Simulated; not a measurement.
## 1T-SrClBr bilayer (like faces together) in a perpendicular field

Aim: how the 1T-SrClBr bilayer (like faces together) screens a field along its normal, and what the field does to its bands. A positive field points along +c.

Program: an electronic-structure code. Level of theory: plane-wave DFT, PBE-D3(BJ), built-in PAW, in the first sound run; inputs show where later runs differ. Results are calculated unless marked as measured.

This is a report of a sequence of runs, with most program output left out.

**1. Starting point**

The cell holds 6 atoms: 2 Br, 2 Sr and 2 Cl. Its edges and angles: a = 4.133 Å, b = 4.133 Å, c = 51.440 Å, α = 90.0°, β = 90.0°, γ = 120.0°. Regions: layer 1: 1T-SrClBr, 3 atoms (1 Br, 1 Sr and 1 Cl); layer 2: 1T-SrClBr, 3 atoms (1 Br, 1 Sr and 1 Cl). Vacuum lies along c.

**2. Relaxing the slab**

The starting cell is a guess, so the in-plane lattice and the atoms are relaxed first, with the slab cut off from its images along the normal.

input.yaml

```yaml
crystal:
  lattice:
    - [4.133165, 0.0, 0.0]
    - [-2.0665825, 3.579425888, 0.0]
    - [0.0, 0.0, 51.4402445198]
  atoms:
    - { symbol: Br, position: [0.6666666667, 0.3333333333, 0.4004646594] }
    - { symbol: Sr, position: [0.0, 0.0, 0.4380895608] }
    - { symbol: Cl, position: [0.3333333333, 0.6666666667, 0.4698679504] }
    - { symbol: Br, position: [0.0, 0.0, 0.5995353406] }
    - { symbol: Sr, position: [0.3333333333, 0.6666666667, 0.5619104392] }
    - { symbol: Cl, position: [0.6666666667, 0.3333333333, 0.5301320496] }
  periodic: [true, true, false]
kpoints:
  mp_grid: { grid: [12, 12, 1] }
hamiltonian:
  xc: pbe
  dispersion: d3bj
scf:
  occupations: { method: fermi_dirac, width: 0.05 }
  convergence: { dr2_threshold: 1.0e-09 }
relax:
  f_tol: 0.004
  max_steps: 90
  cell: {}
output:
  write_potential: true
  write_density: true
  volumetric_format: npy
```

Launch:

```console
dft run input.yaml --threads 4 --pin off --max-ram 6144MiB --backend cpu --events-out ev --progress --plain --runs-dir out
```

Run time: 3.4 min. Hardware: 4 threads of Intel Xeon Platinum 8259CL at 2.50GHz (Skylake/Cascade Lake), shared host; peak memory 1.4 GiB.

Step by step:

```tsv
step	energy less that of the first step (eV)	largest force component (eV/Å)	volume (Å³)
1	0.0000	0.5822	761.03
2	-0.2630	0.0738	799.07
3	-0.3714	0.0928	834.64
4	-0.4400	0.0632	870.24
5	-0.4682	0.0325	891.31
6	-0.4758	0.0426	908.16
7	-0.4764	0.0431	908.78
8	-0.4767	0.0132	909.64
9	-0.4767	0.0006	909.66
10*	-0.4788	0.0004	909.66
```

Relaxation steps marked * repeat the geometry before them on a plane-wave basis chosen anew for their cell, so energy and pressure can jump there.

The run keeps the 6 symmetry operations that it works with, so distortions that break them were not tested.

```tsv
cell as run	before	after	change
a (Å)	4.133	4.519	+9.3 %
b (Å)	4.133	4.519	+9.3 %
```

The atoms that moved most (Å, along periodic axes as changes of fractional coordinates times the final cell, across vacuum about the mean position):

```tsv
atom	dx	dy	dz	length
Br4	0.000	0.000	-0.982	0.982
Br1	0.000	0.000	0.978	0.978
Sr5	0.000	0.000	-0.645	0.645
Sr2	0.000	0.000	0.641	0.641
Cl3	0.000	0.000	0.311	0.311
Cl6	0.000	0.000	-0.303	0.303
```

Final coordinates:

```xyz
6
Lattice="4.5188 0.0000 0.0000 -2.2594 3.9134 0.0000 0.0000 0.0000 51.4402" Properties=species:S:1:pos:R:3
Br    2.2594    1.3045   21.5775
Sr    0.0000    0.0000   23.1762
Cl    0.0000    2.6089   24.4813
Br    0.0000    0.0000   29.8583
Sr    0.0000    2.6089   28.2600
Cl    2.2594    1.3045   26.9674
```

This step gave:

| Item | Value |
| --- | --- |
| gap on the k-mesh | 5.017 eV |

The lattice constant a goes from 4.133 to 4.519 Å.

**3. Atoms held, field 0**

A sawtooth potential applies the field, turning back in the middle of the vacuum. With the dipole correction the typed value is the field outside the slab. The induced dipole is small, so the SCF threshold is tight.

The cell differs from the one that the last finished run ended in (c 51.440 → 26.281 Å).

input.yaml

```yaml
crystal:
  lattice:
    - [4.5187956956, 0.0, 0.0]
    - [-2.2593978478, 3.9133918669, 0.0]
    - [0.0, 0.0, 26.2807844614]
  atoms:
    - { symbol: Br, position: [0.6666666667, 0.3333333333, 0.3424555311] }
    - { symbol: Sr, position: [0.0, 0.0, 0.4032863674] }
    - { symbol: Cl, position: [0.3333333333, 0.6666666667, 0.4529480891] }
    - { symbol: Br, position: [0.0, 0.0, 0.6575444689] }
    - { symbol: Sr, position: [0.3333333333, 0.6666666667, 0.5967286451] }
    - { symbol: Cl, position: [0.6666666667, 0.3333333333, 0.5475436151] }
kpoints:
  mp_grid: { grid: [12, 12, 1] }
  band_path:
    path: [[0, 0, 0], [0.5, 0, 0], [0.33333333, 0.33333333, 0], [0, 0, 0]]
    npoints: 16
hamiltonian:
  xc: pbe
  dispersion: d3bj
scf:
  occupations: { method: fermi_dirac, width: 0.02585 }
  convergence: { dr2_threshold: 1.0e-10 }
efield:
  axis: 3
  dipole_correction: true
  ramp_position: 0.97
  ramp_width: 0.06
  amplitude: 0
output:
  dos: { projected: true, e_range: [-6, 5] }
  bader: true
  write_potential: true
  write_density: true
  volumetric_format: npy
  elf: true
```

Elapsed: 44 s, on 4 threads; peak memory 0.95 GiB; 2.8 min of CPU time.

This step gave:

```yaml
dipole_along_the_normal: -0.02868 e·Å
gap_along_the_path: 5.017 eV
smallest_direct_gap_along_the_path: 5.059 eV
step_between_the_vacuum_levels: 0.2935 eV
ionisation_energy_upper_face: 7.805 eV
electron_affinity_upper_face: 2.788 eV
ionisation_energy_lower_face: 7.511 eV
gap_the_smaller_of_path_and_mesh: 5.017 eV
```

Running mean over a fixed 2.8 Å (it still follows the layers) of the planar mean; the ramp of the sawtooth is left out. The electron's electrostatic potential energy less the Fermi level by z:

```tsv
z (Å)	electron's electrostatic potential energy less the Fermi level (eV)
3.5	4.96
4.0	4.96
4.5	4.96
5.0	4.96
5.5	4.95
6.0	4.94
6.5	4.84
7.0	4.40
7.5	2.91
8.0	0.958
8.5	-0.589
9.0	-2.66
9.5	-5.42
10.0	-6.63
10.5	-6.52
11.0	-6.09
11.5	-5.11
12.0	-2.69
12.5	-0.581
13.0	-0.109
13.5	-0.156
14.0	-1.15
14.5	-3.69
15.0	-5.47
15.5	-6.06
16.0	-6.38
16.5	-6.09
17.0	-3.97
17.5	-1.28
18.0	0.335
18.5	2.10
19.0	3.98
19.5	4.97
20.0	5.20
20.5	5.24
21.0	5.25
21.5	5.25
22.0	5.25
22.5	5.25
23.0	5.25
```

The density of states has structure finer than the step of the table below, so its rows give means over 0.2 eV, whole bins alone (the curve runs from -6 to 3.51 eV). Peaks (eV: height): -4.54: 27.1, -4.24: 30.0, -3.82: 22.7, -3.66: 19.8, -3.35: 25.4, -3.05: 40.1, -2.97: 20.3.

The density of states by energy, zero at the Fermi level of the run, which the smearing sets inside the gap; means over each step:

```tsv
energy (eV)	density of states (states/eV a cell)
-5.0	0
-4.8	2.62
-4.6	13.7
-4.4	5.52
-4.2	6.93
-4.0	7.88
-3.8	15.5
-3.6	6.79
-3.4	6.19
-3.2	8.25
-3.0	21.3
-2.8	11.5
-2.6	8.47
-2.4	0
-2.2	0
-2.0	0
-1.8	0
-1.6	0
-1.4	0
-1.2	0
-1.0	0
-0.8	0
-0.6	0
-0.4	0
-0.2	0
0.0	0
0.2	0
0.4	0
0.6	0
0.8	0
1.0	0
1.2	0
1.4	0
1.6	0
1.8	0
2.0	0
2.2	0
2.4	0.0131
2.6	0.335
2.8	2.55
3.0	3.76
3.2	3.68
3.4	7.38
```

Projected DOS per atom over height of the atomic layer and energy from the Fermi level. Layers: Br Sr Cl Cl Sr Br from below.

Ten even steps from '_' (0.0 states/eV) to '@' (8.4 states/eV), each cell a mean:
```
____________
____________
____________
____________
____________
____________
____________
____________
____________
____________
____________
____________
____________
____________
::____..__@@
@@__....__--
..__..++__..
____----____
____**--____
____________
____________
____________
```
Columns: height of the atomic layer (Å) from 9 to 17.3 (not evenly spaced); rows upwards: energy from the Fermi level (eV) from -5.96 to 3.49.

Electronic bands along the path, in eV, zero at the Fermi level of the run, which the smearing sets inside the gap:

```tsv
point	band 21	band 22	band 23	band 24	band 25	band 26	band 27	band 28
Γ	-2.89	-2.61	-2.59	-2.59	2.46	3.19	3.53	3.53
halfway	-3.02	-2.85	-2.73	-2.58	2.97	3.32	3.73	4.12
M	-3.12	-2.95	-2.85	-2.71	2.70	3.26	4.13	4.52
halfway	-3.09	-2.97	-2.96	-2.72	3.03	3.59	3.96	4.23
K	-3.10	-3.03	-2.95	-2.78	3.52	3.74	3.90	4.10
halfway	-3.05	-2.87	-2.79	-2.59	3.23	3.45	3.67	3.87
Γ	-2.89	-2.61	-2.59	-2.59	2.46	3.19	3.53	3.53
```

Valence density in the ca plane at fractional y = 0.000, with atoms of Sr and Br within 0.2 Å of it. It is the smooth field of the valence electrons, not physical close to the nuclei.

Ten steps, logarithmic in the rise over the least value, from '0' (0.0 e/Å³) to '9' (2.5 e/Å³), each cell a mean:
```
00000000000000000001258999962000000001357877
00000000000000000011236899742100000111246788
00000000000000000112234566432110111111234566
00000000000000000123333333333211122322223444
00000000000000001234443222333322233443332222
00000000000000001234443222344322234444432111
00000000000000001234443222344322234444332211
00000000000000001233333222333221223333322333
00000000000000000122333444332211112222234555
00000000000000000011235787632100011111235677
00000000000000000001247999852100000011246888
00000000000000000000258999962000000001357865
```
Columns run along c (16.0 Å, from fractional 0.07 to 0.68 of the cell), rows up along a (4.5 Å). Atoms in or near the plane, at fractional coordinates: Sr at (0.40, 0.00), Br at (0.66, 0.00).

Electrostatic potential energy in the ca plane at fractional y = 0.000, with atoms of Sr and Br within 0.2 Å of it. With pseudopotentials it is smooth inside the atoms' cores, unlike the true potential.

Ten even steps from '0' (-64 eV) to '9' (4 eV), each cell a mean:
```
99999999999999999999984000378999999999997200
99999999999999999999987313689999999999998632
99999999999999999999998777899999999999999988
99999999999999999999999988999999999999999999
99999999999999999999999999999999999999889999
99999999999999999999999999999999999998889999
99999999999999999999999999999999999998889999
99999999999999999999999999999999999999999999
99999999999999999999998888899999999999999999
99999999999999999999987655789999999999999866
99999999999999999999985100478999999999998300
99999999999999999999873000278999999999997100
```
Columns run along c (16.0 Å, from fractional 0.07 to 0.68 of the cell; values clipped at the 3rd and 97th percentile), rows up along a (4.5 Å). Atoms in or near the plane, at fractional coordinates: Sr at (0.40, 0.00), Br at (0.66, 0.00).

ELF in the ca plane at fractional y = 0.000, with atoms of Sr and Br within 0.2 Å of it. It is the smooth field of the valence electrons, not physical close to the nuclei.

Values, 7 rows by 16 columns, each cell a mean:
```
0.02 0.62 0.67 0.40 0.01 0.01 0.02 0.46 0.66 0.62 0.67 0.13 0.01 0.00 0.00 0.00
0.26 0.21 0.46 0.13 0.06 0.09 0.11 0.15 0.73 0.80 0.46 0.07 0.00 0.00 0.00 0.00
0.66 0.35 0.08 0.46 0.18 0.28 0.29 0.05 0.19 0.33 0.11 0.01 0.00 0.00 0.00 0.00
0.73 0.49 0.14 0.62 0.22 0.35 0.35 0.07 0.03 0.04 0.01 0.00 0.00 0.00 0.00 0.00
0.58 0.25 0.08 0.33 0.14 0.23 0.24 0.05 0.35 0.52 0.21 0.02 0.00 0.00 0.00 0.00
0.14 0.33 0.68 0.17 0.03 0.05 0.06 0.25 0.80 0.83 0.55 0.09 0.00 0.00 0.00 0.00
0.02 0.67 0.50 0.47 0.00 0.00 0.02 0.51 0.55 0.49 0.70 0.15 0.01 0.00 0.00 0.00
```
Columns run along c (16.0 Å, from fractional 0.32 to 0.93 of the cell), rows up along a (4.5 Å). Atoms in or near the plane, at fractional coordinates: Sr at (0.40, 0.00), Br at (0.66, 0.00).

The gap is 5.02 eV, with the valence edge 7.81 eV and the conduction edge 2.79 eV under the upper vacuum level.

**4. Atoms held, field 0.03 V/Å**

Changes to input.yaml since step 3:

```diff
@@ -28,6 +28,4 @@
   ramp_width: 0.06
-  amplitude: 0
+  amplitude: 0.03
 output:
-  dos: { projected: true, e_range: [-6, 5] }
-  bader: true
   write_potential: true
@@ -35,2 +33 @@
   volumetric_format: npy
-  elf: true
```

It took 25 s on 4 threads; peak memory 0.86 GiB; 95 s of CPU time.

The dipole is -0.00730 e·Å, 0.0214 e·Å from its value without field, and the gap 4.975 eV.

**5. Atoms held, field -0.03 V/Å**

Changes to input.yaml since step 4:

```diff
@@ -28,3 +28,3 @@
   ramp_width: 0.06
-  amplitude: 0.03
+  amplitude: -0.03
 output:
```

Wall time 26 s (4 threads); peak memory 0.87 GiB.

The dipole is -0.0501 e·Å, -0.0214 e·Å from its value without field, and the gap 5.052 eV.

**6. Atoms held, field 0.15 V/Å**

Changes to input.yaml since step 5:

```diff
@@ -28,3 +28,3 @@
   ramp_width: 0.06
-  amplitude: -0.03
+  amplitude: 0.15
 output:
```

Run time: 25 s. Hardware: 4 threads; peak memory 0.85 GiB.

The dipole is 0.0783 e·Å, 0.107 e·Å from its value without field, and the gap 4.763 eV.

**7. Single point, field 0.25 V/Å**

Changes to input.yaml since step 6:

```diff
@@ -28,3 +28,3 @@
   ramp_width: 0.06
-  amplitude: 0.15
+  amplitude: 0.25
 output:
```

Elapsed: 26 s, on 4 threads; peak memory 0.86 GiB; 1.7 min of CPU time.

The dipole is 0.150 e·Å, 0.178 e·Å from its value without field, and the gap 4.542 eV.

**8. Atoms held, field -0.25 V/Å**

Changes to input.yaml since step 7:

```diff
@@ -28,4 +28,6 @@
   ramp_width: 0.06
-  amplitude: 0.25
+  amplitude: -0.25
 output:
+  dos: { projected: true, e_range: [-6, 5] }
+  bader: true
   write_potential: true
@@ -33 +35,2 @@
   volumetric_format: npy
+  elf: true
```

Run time: 43 s. Hardware: 4 threads; peak memory 0.94 GiB.

The dipole is -0.207 e·Å, -0.178 e·Å from its value without field, and the gap 4.999 eV.

**9. Response, atoms held**

This step: plane-wave DFT, PBE-D3(BJ), built-in PAW; response to a field along the normal, atoms held.

The dipoles give the slope, and the difference of two potentials shows where the field is screened.

This step gave:

```
equivalent conductor thickness p/(ε₀AE) : 7.294 Å
distance between the outer atoms        : 8.281 Å
```

Dipole of the cell against applied field:

```tsv
applied field (V/Å)	dipole of the cell (e·Å)
-0.250	-0.207
-0.030	-0.0501
0.000	-0.0287
0.030	-0.00730
0.150	0.0783
0.250	0.150
```

Local field over the applied field, running mean. From the potentials at -0.03 and 0.03 V/Å; running mean over 2.5 Å. The local field over applied field by z:

```tsv
z (Å)	local field over applied field
5	0.998
6	0.979
7	0.855
8	0.573
9	0.327
10	0.278
11	0.315
12	0.387
13	0.444
14	0.413
15	0.329
16	0.281
17	0.293
18	0.492
19	0.785
20	0.962
21	0.996
22	1.000
```

The induced electron density oscillates, so the rows of the table below give means over windows of 2.77 Å about each position, cut where the curve ends. Its maxima inside the range that stand out by 2 % of the span (Å: e/Å³ per V/Å): 8.0: 0.00321, 11.0: 5.5e-4, 13.7: 0.00162, 16.4: 9.4e-4. Its minima: 9.9: -1.0e-3, 12.7: -0.00160, 15.3: -5.2e-4, 18.3: -0.00320.

Electrons, planar mean, per unit field. The induced electron density by z; means over each step:

z (Å), induced electron density (e/Å³ per V/Å) and a bar from the least value:
```
     5.47    0.00010 ###############
     8.24    0.00145 ##############################
    11.01   -0.00036 ##########
    13.78    0.00021 ################
    16.55   -0.00017 ############
    19.32   -0.00122 
    22.09   -0.00001 ##############
```

The smaller of the gaps on the path and on the k-mesh, counted as 0 under 0.03 eV; in a wide-gap layer a fall can come from a state in the tilted vacuum. Gap against applied field:

```tsv
applied field (V/Å)	gap (eV)
-0.250	5.00
-0.030	5.05
0.000	5.02
0.030	4.97
0.150	4.76
0.250	4.54
```

By hand: between -0.03 and 0.03 V/Å the dipole changes by 0.04277 e·Å, a slope of 0.7128 e·Å²/V. A perfect conductor of thickness t has p = ε₀AEt, so t = 180.95 × 0.7128 / 17.684 = 7.29 Å (e/ε₀ = 180.95 V·Å, A in Å²).

The induced dipole is that of a conductor 7.29 Å thick.

**10. With spin-orbit coupling**

This step: plane-wave DFT, PBE, fully relativistic PAW with spin-orbit coupling.

Heavy atoms split their bands by spin-orbit coupling, so this run uses fully relativistic files and two-component states.

Changes to input.yaml since step 8:

```diff
@@ -14,11 +14,12 @@
   mp_grid: { grid: [12, 12, 1] }
-  band_path:
-    path: [[0, 0, 0], [0.5, 0, 0], [0.33333333, 0.33333333, 0], [0, 0, 0]]
-    npoints: 16
+  band_path: { path: [[0, 0, 0], [0.12, 0, 0]], npoints: 24 }
 hamiltonian:
   xc: pbe
-  dispersion: d3bj
+  pseudopotentials: { kind: paw_fr }
+magnetization:
+  noncollinear: true
+  spin_orbit: true
 scf:
   occupations: { method: fermi_dirac, width: 0.02585 }
-  convergence: { dr2_threshold: 1.0e-10 }
+  convergence: { dr2_threshold: 1.0e-09 }
 efield:
@@ -28,6 +29,4 @@
   ramp_width: 0.06
-  amplitude: -0.25
+  amplitude: 0
 output:
-  dos: { projected: true, e_range: [-6, 5] }
-  bader: true
   write_potential: true
@@ -35,2 +34 @@
   volumetric_format: npy
-  elf: true
```

It took 1.9 min on 4 threads; peak memory 2.6 GiB; 7.5 min of CPU time.

Numbers from this step:

| Item | Value |
| --- | --- |
| gap on the k-mesh | 4.911 eV |
| dipole along the normal | -0.02868 e·Å |
| gap along the path | 4.911 eV |
| smallest direct gap along the path | 4.911 eV |
| ionisation energy, upper face | 7.697 eV |
| electron affinity, upper face | 2.786 eV |
| ionisation energy, lower face | 7.404 eV |
| gap, the smaller of path and mesh | 4.911 eV |

The electronic bands at the labelled points (eV, zero at the Fermi level of the run, which the smearing sets inside the gap):

```tsv
point	band 45	band 46	band 47	band 48	band 49	band 50	band 51	band 52
Γ	-2.54	-2.54	-2.49	-2.49	2.42	2.42	3.15	3.15
halfway	-2.59	-2.54	-2.50	-2.50	2.50	2.50	3.20	3.21
end	-2.68	-2.58	-2.51	-2.50	2.72	2.72	3.26	3.26
```

The gap is 4.91 eV, with the valence edge 7.70 eV and the conduction edge 2.79 eV under the upper vacuum level.

**11. Spin splitting near the zone centre, field 0**

This step: plane-wave DFT, PBE, fully relativistic PAW with spin-orbit coupling; spin splitting near the zone centre.

Levels that meet at the zone centre are followed outwards; a split that grows in proportion to k gives the Rashba parameter as ΔE/2k.

This step gave:

```yaml
largest_split_over_2k_that_stays_linear_in_k: 0 eV Å
```

Groups of levels that meet at the zone centre and whose split, tested at two k, grows in proportion to k or stays under 1 meV; groups that fail this test are left out. Spin splitting, by row:

```tsv
level at the first point (eV from the Fermi level)	states	split at k = 0.032 1/A (eV)	split over 2k (eV Å)
-2.493	2	1.00e-4	0
2.418	2	0	0
```

(Part 1 of 2 ends here.)

[Logs are printed without paths, hosts, clocks, repeated set-up lines and the standing remarks that a program may print on its own settings, such as how far it seeks lower states.]

[Hosts, paths, dates, database ids (printed as entryN), source tags and the programs' standing remarks are cut or masked in the printed files.]

[Maps of the electrostatic potential energy from the program leave out the sawtooth potential of an applied field or a dipole correction, so their vacuum need not be flat; planar profiles and work functions include it.]

[The density of states shown here was stored with 400 of the rows of the run's finer table, so its peaks can read low, often by over a quarter, or be missed, and its means over a window can be off by a tenth or more.]
